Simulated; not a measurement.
**RbLiH2O2: complex band structure**

Wanted: the relaxed cell of RbLiH2O2, its band edges and its decay constants. It is built by putting Rb for part of the Li in the LiHO structure of space group Aem2, with the volume rescaled by atomic radii. The parent structure comes from the Materials Project.

Main program and level: unnamed code; PBE DFT, plane waves, PAW files, in the first sound run; inputs show where later runs differ.

Report form: the programs' logs are mostly left out.

The structure was built from a prototype and need not be the compound's stable phase.

## Step 1: Starting point

Symmetry: C2, No. 5, monoclinic system. Conventional cell: a = 5.680 Å, b = 5.671 Å, c = 4.925 Å, α = 90.00°, β = 90.00°, γ = 90.00°. Nearest to Li lie 4 O at 2.23 to 2.24 Å. Nearest to Rb lie 4 O at 2.23 to 2.24 Å and 4 Li at 2.84 Å and 4 H at 2.88 to 2.91 Å. H has 1 O at 1.11 Å and 2 Li at 2.88 to 2.91 Å and 2 Rb at 2.88 to 2.91 Å and 4 H at 2.93 to 2.94 Å nearest. Nearest to O lie 1 H at 1.11 Å and 2 Li at 2.23 to 2.24 Å and 2 Rb at 2.23 to 2.24 Å. It derives from LiHO. Rb for part of the Li in the LiHO structure of space group Aem2. Farther neighbours and most contacts between anions are not listed.

## Step 2: Cell and atoms at rest

The substituted atoms don't fit the parent's cell, so cell and atoms relax together. A small smearing keeps the run stable in case the gap closes on the way.

The input, input.yaml:

```yaml
crystal:
  lattice:
    - [4.9248609309, 0.0, 0.0]
    - [0.0, 2.8400842231, 2.8355902906]
    - [0.0, -2.8400842231, 2.8355902906]
  atoms:
    - { symbol: Li, position: [0.5, 0.44898202, 0.44898202] }
    - { symbol: Rb, position: [0.5, 0.94898202, 0.94898202] }
    - { symbol: H, position: [0.07644816, 0.44215627, 0.94215627] }
    - { symbol: H, position: [0.92355184, 0.94215627, 0.44215627] }
    - { symbol: O, position: [0.30141185, 0.44771872, 0.94771872] }
    - { symbol: O, position: [0.69858815, 0.94771872, 0.44771872] }
kpoints:
  mp_grid: { grid: [4, 6, 6] }
scf:
  occupations: { method: gaussian, width: 0.03 }
hamiltonian:
  xc: pbe
output:
  forces: true
  stress: true
relax:
  f_tol: 0.02
  max_steps: 60
  cell: {}
```

The run is started by

```bash
> dft run input.yaml --threads 2 --pin off --max-ram 4096MiB --backend cpu --events-out ev --progress --plain --runs-dir out
```

Wall time 3.1 min (2 threads of Arm Neoverse V2, shared host); peak memory 0.42 GiB; 6.2 min of CPU time.

The steps of the relaxation (22 of 51):

| step | energy less that of the first step (eV) | largest force component (eV/Å) | pressure (GPa) | volume (Å³) |
| --- | --- | --- | --- | --- |
| 1 | 0.0000 | 6.7244 | 14.08 | 79.32 |
| 3 | -2.2248 | 1.9604 | 3.53 | 100.62 |
| 6 | -2.4131 | 0.3876 | -0.33 | 98.20 |
| 8 | -2.6989 | 0.7624 | -1.15 | 91.38 |
| 11 | -3.1500 | 0.4340 | 1.53 | 89.25 |
| 13 | -3.2170 | 0.4451 | -0.41 | 95.34 |
| 15 | -3.2335 | 0.1422 | -0.18 | 99.94 |
| 18 | -3.2403 | 0.0643 | -0.09 | 99.31 |
| 20 | -3.2408 | 0.0213 | 0.06 | 99.49 |
| 22* | -3.4286 | 0.0225 | 2.12 | 99.62 |
| 25 | -3.5125 | 0.1159 | -0.20 | 117.85 |
| 27 | -3.5158 | 0.0441 | -0.01 | 117.58 |
| 30* | -3.6053 | 0.0090 | 0.54 | 117.56 |
| 32 | -3.5999 | 0.0450 | 0.06 | 130.43 |
| 34 | -3.6082 | 0.0082 | 0.00 | 128.57 |
| 37 | -3.6087 | 0.0007 | 0.00 | 128.41 |
| 39 | -3.6443 | 0.0156 | 0.05 | 129.80 |
| 41 | -3.6424 | 0.0144 | -0.03 | 132.44 |
| 44* | -3.6525 | 0.0046 | 0.02 | 132.26 |
| 46 | -3.6527 | 0.0939 | 0.06 | 132.99 |
| 49* | -3.6547 | 0.0116 | 0.00 | 133.36 |
| 51* | -3.6552 | 0.0198 | -0.01 | 134.25 |

Relaxation steps marked * repeat the geometry before them on a plane-wave basis chosen anew for their cell, so energy and pressure can jump there. Other such steps can lie between the rows shown. Relaxation steps 42, 47 were tried and not accepted.

The run keeps the 2 symmetry operations that it works with, so distortions that break them were not tested.

| cell as run | before | after | change |
| --- | --- | --- | --- |
| a (Å) | 4.925 | 5.316 | +7.9 % |
| b (Å) | 4.013 | 5.099 | +27.0 % |
| c (Å) | 4.013 | 5.099 | +27.0 % |
| α (°) | 90.09 | 90.07 | -0.0 % |
| β (°) | 90.00 | 99.67 | +10.7 % |
| γ (°) | 90.00 | 80.33 | -10.7 % |
| volume (Å³/atom) | 13.22 | 22.38 | +69.2 % |

The atoms that moved most (Å, as changes of fractional coordinates times the final cell):

| atom | dx | dy | dz | length |
| --- | --- | --- | --- | --- |
| H3 | 0.317 | 0.906 | -0.281 | 1.000 |
| H4 | -0.317 | -0.906 | -0.281 | 1.000 |
| O6 | -0.097 | -0.790 | -0.266 | 0.839 |
| O5 | 0.097 | 0.790 | -0.266 | 0.839 |
| Li1 | 0.000 | 0.000 | 0.789 | 0.789 |
| Rb2 | 0.000 | 0.000 | 0.303 | 0.303 |

Final coordinates:

```xyz
6
Lattice="5.2716 0.6874 0.0000 0.3964 3.5857 3.6030 -0.3964 -3.5857 3.6030" Properties=species:S:1:pos:R:3 pbc="T T T"
Li    2.6358    0.3437    4.0245
Rb    2.6358    0.3437    7.1416
H     0.5220   -0.8348    4.7071
H     4.7497    1.5222    4.7071
O     1.4878   -0.7957    4.7623
O     3.7838    1.4831    4.7623
```

Numbers from this step:

- free energy: -4641.4271 eV
- Fermi energy: 0.5642 eV
- pressure: -0.01421 GPa

The largest force component on a free atom ends at 0.020 eV/Å.

## Step 3: The bulk crystal and its band edges

The energy window and the wavevectors of the next steps follow from the band edges, so these are searched first, off the mesh as well.

The input, input.yaml:

```yaml
crystal:
  lattice:
    - [5.2716422929, 0.6874283521, 0.0]
    - [0.3964283347, 3.5857191339, 3.6030464763]
    - [-0.3964283347, -3.5857191339, 3.6030464763]
  atoms:
    - { symbol: Li, position: [0.5, 0.5584924055, 0.5584924055] }
    - { symbol: Rb, position: [0.5, 0.9910553982, 0.9910553982] }
    - { symbol: H, position: [0.118227946, 0.5254749148, 0.7809489319] }
    - { symbol: H, position: [0.881772054, 0.7809489319, 0.5254749148] }
    - { symbol: O, position: [0.3032900221, 0.5208419183, 0.8009004514] }
    - { symbol: O, position: [0.6967099779, 0.8009004514, 0.5208419183] }
kpoints:
  mp_grid: { grid: [6, 6, 6] }
  band_path: { path: [VBM, CBM], npoints: 30 }
scf:
  occupations: { method: fixed }
hamiltonian:
  xc: pbe
output:
  eigenvalues: true
  write_potential: true
  write_density: true
  volumetric_format: npy
```

Wall time 20 s (2 threads); peak memory 0.41 GiB.

Numbers from this step:

* free energy: -4641.4273 eV
* Fermi energy: -0.9327 eV
* gap on the k-mesh: 2.994 eV
* gap on path: 2.994 eV, by band count; negative where bands overlap
* direct gap on path: 2.994 eV
* edge places on path: 0.002422, 0.009083 1/A along the path

Electronic bands along the path, in eV, zero at the Fermi level (highest filled level under fixed occupations); v1 is the highest filled band, c1 the lowest empty one:

| point | v4 | v3 | v2 | v1 | c1 | c2 | c3 |
| --- | --- | --- | --- | --- | --- | --- | --- |
| VBM | -0.47 | -0.38 | -0.22 | 0.00 | 2.99 | 6.84 | 6.91 |
| halfway | -0.47 | -0.38 | -0.22 | 0.00 | 2.99 | 6.84 | 6.91 |
| CBM | -0.47 | -0.38 | -0.22 | 0.00 | 2.99 | 6.84 | 6.91 |

The searched edges give 2.99 eV, as on the mesh.

## Step 4: Decaying states in the gap, plane (001)

This step: PBE DFT, plane waves, PAW files; complex bands by layer matching along the plane's normal.

The same crystal is laid in a cell whose first two vectors span the (001) plane (indices of the standard conventional cell, whose axes can be ordered otherwise than in the bulk input). At fixed energy and wavevector in the plane the solver finds all kz, real and complex. A few wavevectors are listed, (0, 0) and (0.5, 0) in units of the plane's reciprocal vectors; the slowest state needn't be among them.

The input, input.yaml:

```yaml
crystal:
  lattice:
    - [5.09867444, 0.0, 0.0]
    - [-0.006392489, 5.098670432, 0.0]
    - [0.893321083, -0.892201778, 5.164176956]
  atoms:
    - { symbol: Li, position: [0.5584924055, 0.5584924055, 0.5] }
    - { symbol: Rb, position: [0.9910553982, 0.9910553982, 0.5] }
    - { symbol: H, position: [0.5254749148, 0.7809489319, 0.118227946] }
    - { symbol: H, position: [0.7809489319, 0.5254749148, 0.881772054] }
    - { symbol: O, position: [0.5208419183, 0.8009004514, 0.3032900221] }
    - { symbol: O, position: [0.8009004514, 0.5208419183, 0.6967099779] }
kpoints:
  mp_grid: { grid: [6, 6, 6] }
scf:
  occupations: { method: fixed }
hamiltonian:
  xc: pbe
output:
  eigenvalues: true
  transmission:
    leads: [[0, 0]]
    kpoints: [[0.0, 0.0], [0.5, 0.0]]
    e_range: [-1.0, 3.99]
    de: 0.1
```

Elapsed: 37 s, on 2 threads; peak memory 0.62 GiB.

Numbers from this step:

```
level to which the leads are filled                       : 1.497 eV from the Fermi level
decay constant at the filling level, zone centre          : 0.4695 Å⁻¹
decay constant at the filling level, slowest listed point : 0.4695 Å⁻¹
```

K parallel (0, 0); values up to 1.5 1/Å, a degenerate pair printed once or twice; energies at which all values exceed this have no row. Table of Im kz of the slowest decaying states by energy, zero at the highest filled level on the SCF mesh:

| energy (eV) | decay 1 (Å⁻¹) | decay 2 (Å⁻¹) | decay 3 (Å⁻¹) | decay 4 (Å⁻¹) |
| --- | --- | --- | --- | --- |
| -1.0000 | 0.740 | 0.779 | 0.832 | 1.13 |
| -0.8000 | 0.588 | 0.663 | 0.752 | 1.13 |
| -0.5000 | 0.460 | 0.698 | 1.13 | 1.22 |
| -0.3000 | 0.257 | 0.664 | 1.13 | 1.22 |
| 0.0000 | 0.0497 | 0.391 | 0.587 | 1.12 |
| 0.2000 | 0.571 | 0.572 | 0.614 | 1.11 |
| 0.5000 | 0.568 | 0.708 | 0.732 | 1.10 |
| 0.7000 | 0.554 | 0.771 | 0.782 | 1.08 |
| 1.0000 | 0.527 | 0.835 | 0.852 | 1.06 |
| 1.2000 | 0.506 | 0.861 | 0.913 | 1.02 |
| 1.5000 | 0.470 | 0.890 | 0.976 | 1.01 |
| 1.7000 | 0.442 | 0.904 | 0.982 | 0.994 |
| 2.0000 | 0.393 | 0.917 | 0.967 | 0.990 |
| 2.2000 | 0.355 | 0.922 | 0.949 | 0.995 |
| 2.5000 | 0.284 | 0.922 | 0.923 | 1.00 |
| 2.7000 | 0.221 | 0.905 | 0.920 | 1.01 |
| 3.0000 | 0.880 | 0.912 | 1.02 | 1.25 |
| 3.2000 | 0.862 | 0.906 | 1.03 | 1.23 |
| 3.5000 | 0.836 | 0.895 | 1.03 | 1.21 |
| 3.7000 | 0.818 | 0.886 | 1.04 | 1.20 |

K parallel (0.5, 0); values up to 1.5 1/Å, a degenerate pair printed once or twice; energies at which all values exceed this have no row. Im kz of the slowest decaying states against energy, zero at the highest filled level on the SCF mesh:

| energy (eV) | decay 1 (Å⁻¹) | decay 2 (Å⁻¹) | decay 3 (Å⁻¹) | decay 4 (Å⁻¹) |
| --- | --- | --- | --- | --- |
| -1.0000 | 0.578 | 0.694 | 0.914 | 1.04 |
| -0.8000 | 0.523 | 0.616 | 0.749 | 1.04 |
| -0.5000 | 0.344 | 0.426 | 1.04 | 1.15 |
| -0.3000 | 0.114 | 0.465 | 1.04 | 1.15 |
| 0.0000 | 0.371 | 0.725 | 1.03 | 1.13 |
| 0.2000 | 0.597 | 0.758 | 1.04 | 1.12 |
| 0.5000 | 0.744 | 0.786 | 1.03 | 1.14 |
| 0.7000 | 0.800 | 0.837 | 0.975 | 1.13 |
| 1.0000 | 0.877 | 0.902 | 0.923 | 1.10 |
| 1.2000 | 0.893 | 0.895 | 0.998 | 1.04 |
| 1.5000 | 0.855 | 0.913 | 1.05 | 1.23 |
| 1.7000 | 0.829 | 0.927 | 1.06 | 1.23 |
| 2.0000 | 0.788 | 0.948 | 1.08 | 1.22 |
| 2.2000 | 0.761 | 0.964 | 1.08 | 1.22 |
| 2.5000 | 0.717 | 0.987 | 1.09 | 1.18 |
| 2.7000 | 0.687 | 1.00 | 1.10 | 1.13 |
| 3.0000 | 0.639 | 1.01 | 1.07 | 1.11 |
| 3.2000 | 0.605 | 1.01 | 1.03 | 1.12 |
| 3.5000 | 0.548 | 0.984 | 0.998 | 1.14 |
| 3.7000 | 0.505 | 0.954 | 0.988 | 1.16 |

At the listed wavevectors the last open channel is at -0.10 eV and the next at +3.00 eV on the grid. At +1.50 eV, the grid energy nearest the filling level (the middle of the gap on the SCF mesh), the slowest state at the listed wavevectors decays with κ = 0.469 Å⁻¹, its amplitude falling by e over 2.1 Å. Through 1 nm of this crystal that state's transmission falls by exp(−2 × 0.469 Å⁻¹ × 10 Å) = 8.4e-5.

## Step 5: Decaying states in the gap, plane (100)

The same for the (100) plane, at (0, 0) and (0.5, 0), to see how the decay depends on direction.

input.yaml, the sections that differ from step 4:

```yaml
crystal:
  lattice:
    - [7.206092953, 0.0, 0.0]
    - [0.0, 5.31627409, 0.0]
    - [3.603046476, 0.856756686, 3.504355164]
  atoms:
    - { symbol: Li, position: [0.5584924055, 0.5, 0.0] }
    - { symbol: Rb, position: [0.9910553982, 0.5, 0.0] }
    - { symbol: H, position: [0.7809489319, 0.118227946, 0.7445259829] }
    - { symbol: H, position: [0.5254749148, 0.881772054, 0.2554740171] }
    - { symbol: O, position: [0.8009004514, 0.3032900221, 0.7199414669] }
    - { symbol: O, position: [0.5208419183, 0.6967099779, 0.2800585331] }
# kpoints, scf, hamiltonian, output: as in step 4
```

Elapsed: 67 s, on 2 threads; peak memory 0.86 GiB; 1.9 min of CPU time.

Numbers from this step:

```yaml
fermi_energy: -0.9328 eV
gap_on_the_k_mesh: 2.993 eV
decay_constant_at_the_filling_level_zone_centre: 0.4084 Å⁻¹
decay_constant_at_the_filling_level_slowest_listed_point: 0.4084 Å⁻¹
```

K parallel (0, 0); values up to 1.5 1/Å, a degenerate pair printed once or twice; energies at which all values exceed this have no row. Im kz of the slowest decaying states against energy, zero at the highest filled level on the SCF mesh:

| energy (eV) | decay 1 (Å⁻¹) | decay 2 (Å⁻¹) | decay 3 (Å⁻¹) | decay 4 (Å⁻¹) |
| --- | --- | --- | --- | --- |
| -1.00 | 0.596 | 0.721 | 0.768 | 0.774 |
| -0.80 | 0.443 | 0.642 | 0.696 | 0.738 |
| -0.60 | 0.175 | 0.534 | 0.551 | 0.665 |
| -0.40 | 0.157 | 0.430 | 0.551 | 0.613 |
| -0.20 | 0.114 | 0.263 | 0.692 | 0.727 |
| 0.00 | 0.0238 | 0.249 | 0.662 | 0.769 |
| 0.20 | 0.278 | 0.501 | 0.799 | 0.815 |
| 0.40 | 0.352 | 0.620 | 0.818 | 0.873 |
| 0.60 | 0.391 | 0.697 | 0.832 | 0.911 |
| 0.80 | 0.412 | 0.752 | 0.841 | 0.936 |
| 1.00 | 0.420 | 0.795 | 0.845 | 0.930 |
| 1.20 | 0.420 | 0.830 | 0.845 | 0.924 |
| 1.40 | 0.414 | 0.842 | 0.858 | 0.918 |
| 1.50 | 0.408 | 0.841 | 0.870 | 0.916 |
| 1.70 | 0.393 | 0.836 | 0.888 | 0.910 |
| 1.90 | 0.372 | 0.831 | 0.901 | 0.905 |
| 2.10 | 0.346 | 0.825 | 0.900 | 0.909 |
| 2.30 | 0.312 | 0.818 | 0.894 | 0.913 |
| 2.50 | 0.270 | 0.810 | 0.890 | 0.914 |
| 2.70 | 0.212 | 0.802 | 0.885 | 0.913 |
| 2.90 | 0.122 | 0.793 | 0.882 | 0.909 |
| 3.10 | 0.783 | 0.880 | 0.899 | 0.903 |
| 3.30 | 0.773 | 0.875 | 0.879 | 0.895 |
| 3.50 | 0.762 | 0.849 | 0.877 | 0.886 |
| 3.70 | 0.751 | 0.824 | 0.873 | 0.874 |
| 3.90 | 0.740 | 0.799 | 0.858 | 0.867 |

K parallel (0.5, 0); values up to 1.5 1/Å, a degenerate pair printed once or twice; energies at which all values exceed this have no row. Table of Im kz of the slowest decaying states by energy, zero at the highest filled level on the SCF mesh:

| energy (eV) | decay 1 (Å⁻¹) | decay 2 (Å⁻¹) | decay 3 (Å⁻¹) | decay 4 (Å⁻¹) |
| --- | --- | --- | --- | --- |
| -1.00 | 0.622 | 0.761 | 1.22 | 1.39 |
| -0.80 | 0.493 | 0.707 | 0.707 | 1.22 |
| -0.60 | 0.221 | 0.341 | 0.341 | 0.818 |
| -0.40 | 0.111 | 0.869 | 1.24 | 1.31 |
| -0.20 | 0.211 | 0.211 | 0.900 | 1.24 |
| 0.00 | 0.129 | 0.516 | 0.925 | 1.25 |
| 0.20 | 0.366 | 0.638 | 0.638 | 0.948 |
| 0.40 | 0.460 | 0.720 | 0.973 | 0.973 |
| 0.60 | 0.516 | 0.781 | 1.00 | 1.15 |
| 0.80 | 0.553 | 0.826 | 1.02 | 1.13 |
| 1.00 | 0.576 | 0.857 | 1.02 | 1.11 |
| 1.20 | 0.589 | 0.880 | 1.01 | 1.11 |
| 1.40 | 0.594 | 0.901 | 0.901 | 0.980 |
| 1.50 | 0.594 | 0.916 | 0.958 | 1.11 |
| 1.70 | 0.589 | 0.927 | 1.11 | 1.22 |
| 1.90 | 0.580 | 0.916 | 1.12 | 1.21 |
| 2.10 | 0.566 | 0.903 | 1.12 | 1.20 |
| 2.30 | 0.548 | 0.889 | 1.13 | 1.19 |
| 2.50 | 0.526 | 0.875 | 1.13 | 1.17 |
| 2.70 | 0.499 | 0.860 | 1.14 | 1.16 |
| 2.90 | 0.467 | 0.845 | 1.14 | 1.15 |
| 3.10 | 0.430 | 0.829 | 1.12 | 1.15 |
| 3.30 | 0.386 | 0.813 | 1.10 | 1.16 |
| 3.50 | 0.333 | 0.797 | 1.07 | 1.16 |
| 3.70 | 0.263 | 0.78 | 1.05 | 1.17 |
| 3.90 | 0.157 | 0.763 | 1.04 | 1.17 |

At the listed wavevectors the last open channel is at -0.10 eV and the next at +3.00 eV on the grid. At +1.50 eV, the grid energy nearest the filling level (the middle of the gap on the SCF mesh), the slowest state at the listed wavevectors decays with κ = 0.408 Å⁻¹, its amplitude falling by e over 2.4 Å; the first such run, plane (001), gave 0.469 Å⁻¹.

## Step 6: Band edges at another level, cutoff 1240 eV

This step: PBE DFT, plane waves, norm-conserving files.

The edges again with norm-conserving files, at the same atoms. Against that run the cutoff is 1240 eV against 420.

The input, input.yaml:

```yaml
crystal:
  lattice:
    - [5.2716422929, 0.6874283521, 0.0]
    - [0.3964283347, 3.5857191339, 3.6030464763]
    - [-0.3964283347, -3.5857191339, 3.6030464763]
  atoms:
    - { symbol: Li, position: [0.5, 0.5584924055, 0.5584924055] }
    - { symbol: Rb, position: [0.5, 0.9910553982, 0.9910553982] }
    - { symbol: H, position: [0.118227946, 0.5254749148, 0.7809489319] }
    - { symbol: H, position: [0.881772054, 0.7809489319, 0.5254749148] }
    - { symbol: O, position: [0.3032900221, 0.5208419183, 0.8009004514] }
    - { symbol: O, position: [0.6967099779, 0.8009004514, 0.5208419183] }
kpoints:
  mp_grid: { grid: [6, 6, 6] }
  band_path: { path: [VBM, CBM], npoints: 30 }
scf:
  occupations: { method: fixed }
hamiltonian:
  xc: pbe
  pseudopotentials: { kind: nc }
output:
  eigenvalues: true
```

Wall time 92 s (2 threads); peak memory 0.9 GiB.

Numbers from this step:

```
free energy         : -1894.4776 eV
Fermi energy        : -0.9225 eV
gap on the k-mesh   : 2.990 eV
gap on path         : 2.990 eV, by band count; negative where bands overlap
direct gap on path  : 2.990 eV
edge places on path : 0, 0 1/A along the path
```

Levels at VBM (eV): -4.32, -3.79, -0.47, -0.38, -0.22, 0.00, 2.99, 6.84, 6.92.

The searched edges give 2.99 eV, as on the mesh.

(Part 1 of 2 ends here.)

[Logs are printed without paths, hosts, clocks, repeated set-up lines and the standing remarks that a program may print on its own settings, such as how far it seeks lower states.]

[Hosts, paths, dates, database ids (printed as entryN), source tags and the programs' standing remarks are cut or masked in the printed files.]
